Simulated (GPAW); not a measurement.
## zinc-blende (ZnS)₁₋ₓ(CdS)ₓ at x = 0.75: the S K absorption edge

Aim: the S K edge in zinc-blende (ZnS)₁₋ₓ(CdS)ₓ at x = 0.75, one member of a composition series.

Main program and level: GPAW 26.7.0; X-ray absorption from dipole matrix elements to empty bands, plane-wave PAW PBE.

## (1) The structure

The cell holds 16 atoms: 6 Cd, 8 S and 2 Zn. Its edges and angles: a = 8.086 Å, b = 8.086 Å, c = 8.086 Å, α = 60.0°, β = 60.0°, γ = 60.0°. 16-atom zinc-blende cell, 6 of 8 Zn sites taken by Cd at random, lattice constants typed for the ends and interpolated (Vegard).

## (2) Relaxation

The cell was built by hand, so its atoms are relaxed first: near-edge features follow bond lengths closely.

Input file relax.py:

```python
import numpy as np
from ase import Atoms
from ase.parallel import parprint, paropen
from gpaw import GPAW, PW, FermiDirac, Mixer, MixerDif, setup_paths
from ase.optimize import BFGS

atoms = Atoms('CdSCdSCdSCdSZnSCdSZnSCdS',
    cell=[[0, 5.7175, 5.7175],
     [5.7175, 0, 5.7175],
     [5.7175, 5.7175, 0]],
    scaled_positions=[[0.001028, 0.001682, 0.999274],
     [0.119904, 0.124708, 0.126601],
     [0.999068, 0.999482, 0.498073],
     [0.123741, 0.122865, 0.626709],
     [0.998975, 0.497903, 0.998478],
     [0.122338, 0.625684, 0.129593],
     [0.000599, 0.500823, 0.497985],
     [0.122265, 0.628712, 0.630119],
     [0.49938, 0.000301, 0.000172],
     [0.623855, 0.125302, 0.121237],
     [0.504422, 0.997326, 0.498303],
     [0.624344, 0.123105, 0.623885],
     [0.499608, 0.501507, 0.000184],
     [0.625426, 0.622816, 0.125733],
     [0.499198, 0.499917, 0.501001],
     [0.625462, 0.622873, 0.623415]],
    pbc=True)
atoms.calc = GPAW(legacy_gpaw=True, mode=PW(400, force_complex_dtype=True), xc='PBE', setups={},
    kpts={'size': (3, 3, 3), 'gamma': True}, occupations=FermiDirac(0.08),
    charge=0, mixer=Mixer(0.1, 5, 50), maxiter=150,
    convergence={'density': 0.0001, 'eigenstates': 1e-6}, txt='relax.txt')
steps = []
opt = BFGS(atoms, logfile='-')
opt.attach(lambda: steps.append([atoms.get_potential_energy(), float(np.linalg.norm(atoms.get_forces(), axis=1).max())]))
done = opt.run(fmax=0.05, steps=30)
out = dict(done=bool(done), steps=steps, frac=atoms.get_scaled_positions().tolist())
import json
with paropen('out.json', 'w') as f:
    json.dump(out, f)
```

Started as:

```
> OMP_NUM_THREADS=1 mpirun -n 4 gpaw python relax.py
```

Numbers of over 12 decimals in the logs are rounded to 6 here.

Output:

```text
Input parameters:
  convergence: {density: 0.0001,
                eigenstates: 1e-06}
  kpts: {gamma: True,
         size: (3, 3, 3)}
  maxiter: 150
  mixer: {backend: pulay,
          beta: 0.1,
          method: separate,
          nmaxold: 5,
          weight: 50}
  mode: {ecut: 400.0,
         force_complex_dtype: True,
         name: pw}
  occupations: {fixmagmom: False,
                name: fermi-dirac,
[...]
15 S     0.00575    0.00140    0.00071
Step     Time          Energy          fmax
BFGS:    0 02:03:28      -50.093590        1.430754
BFGS:    1 02:04:14      -50.245217        1.230932
BFGS:    2 02:05:16      -50.680114        0.287425
BFGS:    3 02:05:51      -50.686267        0.256258
BFGS:    4 02:06:36      -50.701125        0.116093
BFGS:    5 02:07:16      -50.704234        0.076776
BFGS:    6 02:07:35      -50.704434        0.051357
BFGS:    7 02:08:10      -50.705039        0.019092
[key lines of the parts left out:]
Converged after 6 iterations.
Dipole moment: (-26.798918, -21.326773, -17.142776) |e|*Ang
Free energy:    -50.705039
Fermi level: 4.41521
```

It took 6.6 min on 4 MPI ranks of Arm Neoverse V1, shared host; peak memory 0.39 GiB; 26 min of CPU time.

In 7 steps the energy fell by 611 meV (energies extrapolated to zero smearing) and the largest force to 0.019 eV/Å. Atom 2 (S; the text counts from 1, the script from 0) is among those that moved most, by 0.16 Å.

## (3) Ground state of the crystal

The ground state comes first: it tells whether the system has a gap, which decides how the excited electron is treated.

Input file scf.py:

```python
import numpy as np
from ase import Atoms
from ase.parallel import parprint, paropen
from gpaw import GPAW, PW, FermiDirac, Mixer, MixerDif, setup_paths
from gpaw.test import gen
setup_paths.insert(0, '.')
gen('S', name='nch1s', xcname='PBE', corehole=(1, 0, 0), write_xml=True)
from gpaw.mpi import world
world.barrier()

atoms = Atoms('CdSCdSCdSCdSZnSCdSZnSCdS',
    cell=[[0, 5.7175, 5.7175],
     [5.7175, 0, 5.7175],
     [5.7175, 5.7175, 0]],
    scaled_positions=[[0.996114, 0.0000211, 0.0024871],
     [0.1435191, 0.1180327, 0.118532],
     [0.9963625, 0.0029222, 0.4981347],
     [0.1261032, 0.1240283, 0.6243875],
     [0.9957967, 0.4992518, 0.0048804],
     [0.1435758, 0.6184863, 0.1193083],
     [0.9989242, 0.5011618, 0.4990865],
     [0.1241597, 0.6254606, 0.6266071],
     [0.4994775, 0.9988817, 0.0004869],
     [0.6119876, 0.1377001, 0.1112611],
     [0.5046056, 0.9980818, 0.4949982],
     [0.6168809, 0.1177466, 0.6445016],
     [0.4993183, 0.5000541, 0.0004509],
     [0.611603, 0.6368984, 0.1134236],
     [0.5022993, 0.4990807, 0.4977658],
     [0.618878, 0.6170866, 0.6445645]],
    pbc=True)
atoms.calc = calc = GPAW(legacy_gpaw=True, mode=PW(400, force_complex_dtype=True), xc='PBE', setups={1: 'nch1s'},
    kpts={'size': (3, 3, 3), 'gamma': True}, occupations=FermiDirac(0.05),
    charge=0, mixer=Mixer(0.1, 5, 50), maxiter=150,
    convergence={'density': 0.0001, 'eigenstates': 1e-6}, txt='scf.txt')
energy = atoms.get_potential_energy() + calc.get_reference_energy()
ef = calc.get_fermi_level()
out = dict(energy=energy, fermi=ef, forces=atoms.get_forces().tolist())
parprint(f'all-electron energy {energy:.4f} eV, Fermi level {ef:.4f} eV')
ev = np.array([[calc.get_eigenvalues(k, s) for k in range(len(calc.get_ibz_k_points()))] for s in range(calc.get_number_of_spins())])
out['homo'], out['lumo'], out['counts'] = ev[ev < ef].max(), ev[ev > ef].min(), sorted(set((ev < ef).sum((0, 2)).tolist()))
out['filled'] = (ev[:, 0] < ef).sum(1).tolist()
import json
with paropen('out.json', 'w') as f:
    json.dump(out, f)
```

Started as:

```
> OMP_NUM_THREADS=1 mpirun -n 4 gpaw python scf.py
```

Output:

```text
Input parameters:
  convergence: {density: 0.0001,
                eigenstates: 1e-06}
  kpts: {gamma: True,
         size: (3, 3, 3)}
  maxiter: 150
  mixer: {backend: pulay,
          beta: 0.1,
          method: separate,
          nmaxold: 5,
          weight: 50}
  mode: {ecut: 400.0,
         force_complex_dtype: True,
         name: pw}
  occupations: {fixmagmom: False,
                name: fermi-dirac,
                width: 0.05}
  setups: {1: nch1s}
  xc: PBE

Initialize ...

[... PAW data sets ...]

Reference energy: -1097622.322806  # eV

Spin-paired calculation

[... convergence settings ...]
Symmetries present (total): 1
  [... symmetry matrices ...]

27 k-points: 3 x 3 x 3 Monkhorst-Pack grid
14 k-points in the irreducible part of the Brillouin zone
       k-points in crystal coordinates                weights
   0:     0.00000000    0.00000000    0.00000000          1/27
   1:     0.00000000    0.00000000    0.33333333          2/27
   2:     0.00000000    0.33333333   -0.33333333          2/27
   3:     0.00000000    0.33333333    0.00000000          2/27
   4:     0.00000000    0.33333333    0.33333333          2/27
   5:     0.33333333   -0.33333333   -0.33333333          2/27
   6:     0.33333333   -0.33333333    0.00000000          2/27
   7:     0.33333333   -0.33333333    0.33333333          2/27
   8:     0.33333333    0.00000000   -0.33333333          2/27
   9:     0.33333333    0.00000000    0.00000000          2/27
          ...
  13:     0.33333333    0.33333333    0.33333333          2/27

Wave functions: Plane wave expansion
  Cutoff energy: 400.000 eV
  Number of coefficients (min, max): 6789, 6855
  Pulay-stress correction: 0.000000 eV/Ang^3 (de/decut=0.000000)
  Using FFTW library
  Wavefunction extrapolation:
    Improved wavefunction reuse through dual PAW basis

Occupation numbers: Fermi-Dirac:
  width: 0.0500  # eV

Eigensolver
   Davidson(niter=2)

Densities:
  Coarse grid: 40*40*40 grid
  Fine grid: 80*80*80 grid
  Total Charge: 0.000000

Density mixing:
  Method: separate
  Backend: pulay
  Linear mixing parameter: 0.1
  old densities: 5
  Width of damping distribution: 1.1
  Damping of long wavelength oscillations: 50

[... Hamiltonian set-up ...]
Number of atoms: 16
Number of atomic orbitals: 104
Number of bands in calculation: 91
Number of valence electrons: 144
Bands to converge: occupied

... initialized

Initializing position-dependent things.

Density initialized from atomic densities
Creating initial wave functions:
  91 bands from LCAO basis set

                          Cd

                 Cd            Cd
                   Cd Zn     S
                   S
          Cd            Cd
                      S
               Zn
            S              S

                  S
                    S

           S

Atomic positions and initial magnetic moments

Positions:
   0 Cd     0.014341    5.709502    5.695402    ( 0.0000,  0.0000,  0.0000)
   1 S      1.352559    1.498277    1.495422    ( 0.0000,  0.0000,  0.0000)
   2 Cd     2.864793    8.544788    5.713410    ( 0.0000,  0.0000,  0.0000)
   3 S      4.279067    4.290931    1.430127    ( 0.0000,  0.0000,  0.0000)
   4 Cd     2.882376    5.721371    8.547940    ( 0.0000,  0.0000,  0.0000)
   5 S      4.218341    1.503040    4.357090    ( 0.0000,  0.0000,  0.0000)
   6 Cd     5.718920    8.564876    8.576742    ( 0.0000,  0.0000,  0.0000)
[...]
13 S      4.289966    4.145340    7.138307    ( 0.0000,  0.0000,  0.0000)
  14 Cd     5.699470    5.717872    5.725390    ( 0.0000,  0.0000,  0.0000)
  15 S      7.213490    7.223732    7.066628    ( 0.0000,  0.0000,  0.0000)

Unit cell:
           periodic     x           y           z      points  spacing
  1. axis:    yes    0.000000    5.717500    5.717500    40     0.1651
  2. axis:    yes    5.717500    0.000000    5.717500    40     0.1651
  3. axis:    yes    5.717500    5.717500    0.000000    40     0.1651

  Lengths:   8.085766   8.085766   8.085766
  Angles:   60.000000  60.000000  60.000000

Effective grid spacing dv^(1/3) = 0.1801

iter:   1   -54.241967
iter:   2   -52.890824   -0.97  -1.13
iter:   3   -50.766408   -1.18  -1.21
iter:   4   -50.764028   -2.34  -1.58
iter:   5   -51.416155   -1.58  -1.60
iter:   6   -50.744459   -2.15  -1.81
iter:   7   -50.737690   -2.10  -2.41
iter:   8   -50.705744c  -3.34  -2.52
iter:   9   -50.704893c  -3.81  -3.14
iter:  10   -50.704693c  -4.69  -3.18
iter:  11   -50.704906c  -4.95  -3.42
iter:  12   -50.704839c  -5.40  -3.62
iter:  13   -50.704737c  -5.64  -3.79
iter:  14   -50.704729c  -6.23c -4.11c

Converged after 14 iterations.

Dipole moment: (-26.797468, -21.326153, -17.143171) |e|*Ang

Energy contributions relative to reference atoms: (reference = -1097622.322806)

Kinetic:       +144.760301
Potential:     -129.088564
External:        +0.000000
XC:             -67.715879
Entropy (-ST):   -0.000001
Local:           +1.339413
SIC:             +0.000000
--------------------------
Free energy:    -50.704729
Extrapolated:   -50.704729

Showing only first 2 kpts
 Kpt  Band  Eigenvalues  Occupancy
  0    70      3.71469    2.00000
  0    71      3.75117    1.99999
  0    72      4.97949    0.00001
  0    73      6.69975    0.00000

  1    70      3.53803    2.00000
  1    71      3.54845    2.00000
  1    72      6.11074    0.00000
  1    73      6.78387    0.00000

Fermi level: 4.38457

Gap: 1.228 eV
Transition (v -> c):
  (s=0, k=0, n=71, [0.00, 0.00, 0.00]) -> (s=0, k=0, n=72, [0.00, 0.00, 0.00])
No difference between direct/indirect transitions

Forces in eV/Ang:
  0 Cd    0.00222    0.00254   -0.00614
  1 S     0.00429   -0.00294   -0.00024
  2 Cd   -0.00455    0.00984   -0.00391
  3 S     0.00567   -0.00678   -0.00214
  4 Cd    0.00531   -0.00280   -0.00003
  5 S    -0.00390   -0.00961    0.00076
  6 Cd    0.00464    0.00316   -0.00345
[...]
13 S    -0.00267    0.00065   -0.00033
 14 Cd   -0.00598   -0.00470    0.00518
 15 S     0.00126   -0.00177    0.00667
Scalar-relativistic atomic PBE calculation for S (Sulfur, Z=16)
Core hole in 1s state (1s occupation: 2.0)
450 radial gridpoints.
|------------------------------------------------|
|------------------------------------------------|
[... the atom generator's iteration count ...]

Energy contributions:
-------------------------
Kinetic:     +400.475044
XC:           -25.464799
Potential:   -774.020431
-------------------------
Total:       -399.010186

state      eigenvalue         ekin         rmax
-----------------------------------------------
1s^2.0 :   -88.400017   122.217219        0.063
2s^2.0 :    -7.779192    18.562705        0.388
2p^6.0 :    -5.751522    17.633089        0.326
3s^2.0 :    -0.634076     2.729428        1.412
3p^4.0 :    -0.257545     1.914451        1.605
-----------------------------------------------
(units: Bohr and Hartree)

Generating PAW setup
Kinetic energy of the core from tauc = 388.45302198035
Cutoffs:
rc(s)=1.840
rc(p)=1.850
rc(d)=1.700
rc(vbar)=1.720
rc(comp)=1.430
rc(nct)=1.850

Kinetic energy of the core states: 387.358382
Charge: 0.0
Core electrons: 10.0
Valence electrons: 6.0
Pseudo-core charge: 0.058697
Shape function alpha=4.890
Pseudo-electron charge 6.443685
state    eigenvalue         norm
--------------------------------
3s(2) :    -0.634076     1.192540
*s    :     0.365924
3p(4) :    -0.257545     0.999977
*p    :     0.742455
*d    :     0.000000
--------------------------------

Diagonalizing with gridspacing h=0.050

state   all-electron     PAW
-------------------------------
3s:      -0.634076    -0.634693
3p:      -0.257545    -0.257957
*d:                    0.042231
*f:                    0.074234
-------------------------------
all-electron energy -1097673.0275 eV, Fermi level 4.3846 eV
```

Wall time 88 s (4 MPI ranks); peak memory 0.38 GiB.

The mesh shows a gap of 1.23 eV. The excited electron is kept all the same, so that all members of the series, with or without a gap, are treated alike.

## (4) Cell without a hole, the energy reference

The photon energy needs a difference of total energies, so the cell and mesh of the coming hole run are first run without a hole.

scf.py: that of step 3 with these lines changed.

```diff
@@ -32,3 +32,3 @@
 atoms.calc = calc = GPAW(legacy_gpaw=True, mode=PW(400, force_complex_dtype=True), xc='PBE', setups={1: 'nch1s'},
-    kpts={'size': (3, 3, 3), 'gamma': True}, occupations=FermiDirac(0.05),
+    kpts={'size': (3, 3, 3), 'gamma': True}, occupations=FermiDirac(0.02),
     charge=0, mixer=Mixer(0.1, 5, 50), maxiter=150,
```

Output:

```text
Input parameters:
  convergence: {density: 0.0001,
                eigenstates: 1e-06}
  kpts: {gamma: True,
         size: (3, 3, 3)}
  maxiter: 150
  mixer: {backend: pulay,
          beta: 0.1,
          method: separate,
          nmaxold: 5,
          weight: 50}
  mode: {ecut: 400.0,
         force_complex_dtype: True,
         name: pw}
  occupations: {fixmagmom: False,
                name: fermi-dirac,
[...]
3s(2) :    -0.634076     1.192540
*s    :     0.365924
3p(4) :    -0.257545     0.999977
*p    :     0.742455
*d    :     0.000000
--------------------------------

Diagonalizing with gridspacing h=0.050

state   all-electron     PAW
-------------------------------
3s:      -0.634076    -0.634693
3p:      -0.257545    -0.257957
*d:                    0.042231
*f:                    0.074234
-------------------------------
all-electron energy -1097673.0275 eV, Fermi level 4.2550 eV
[key lines of the parts left out:]
Converged after 14 iterations.
Dipole moment: (-26.797468, -21.326153, -17.143171) |e|*Ang
Free energy:    -50.704729
Fermi level: 4.25505
```

Wall time 88 s (4 MPI ranks); peak memory 0.38 GiB.

Reference energy: -1097673.028 eV with the cores included.

(Continued in part 2 of 3.)

[Banner, clock and machine lines of the logs are left out without a mark of their own.]

[Logs are printed without paths, hosts, clocks, repeated set-up lines and the standing remarks that a program may print on its own settings, such as how far it seeks lower states.]

[Hosts, paths, dates, database ids (printed as entryN), source tags and the programs' standing remarks are cut or masked in the printed files.]

[Lists of maxima count a maximum above −3 eV only where it reaches 4 % of the highest in the window and stands out from its surroundings by 2 % of it (1.5 % where it reaches 55 %); shoulders and weaker maxima are passed over, and of the rest the first, up to two pre-edge ones and the few strongest are named.]
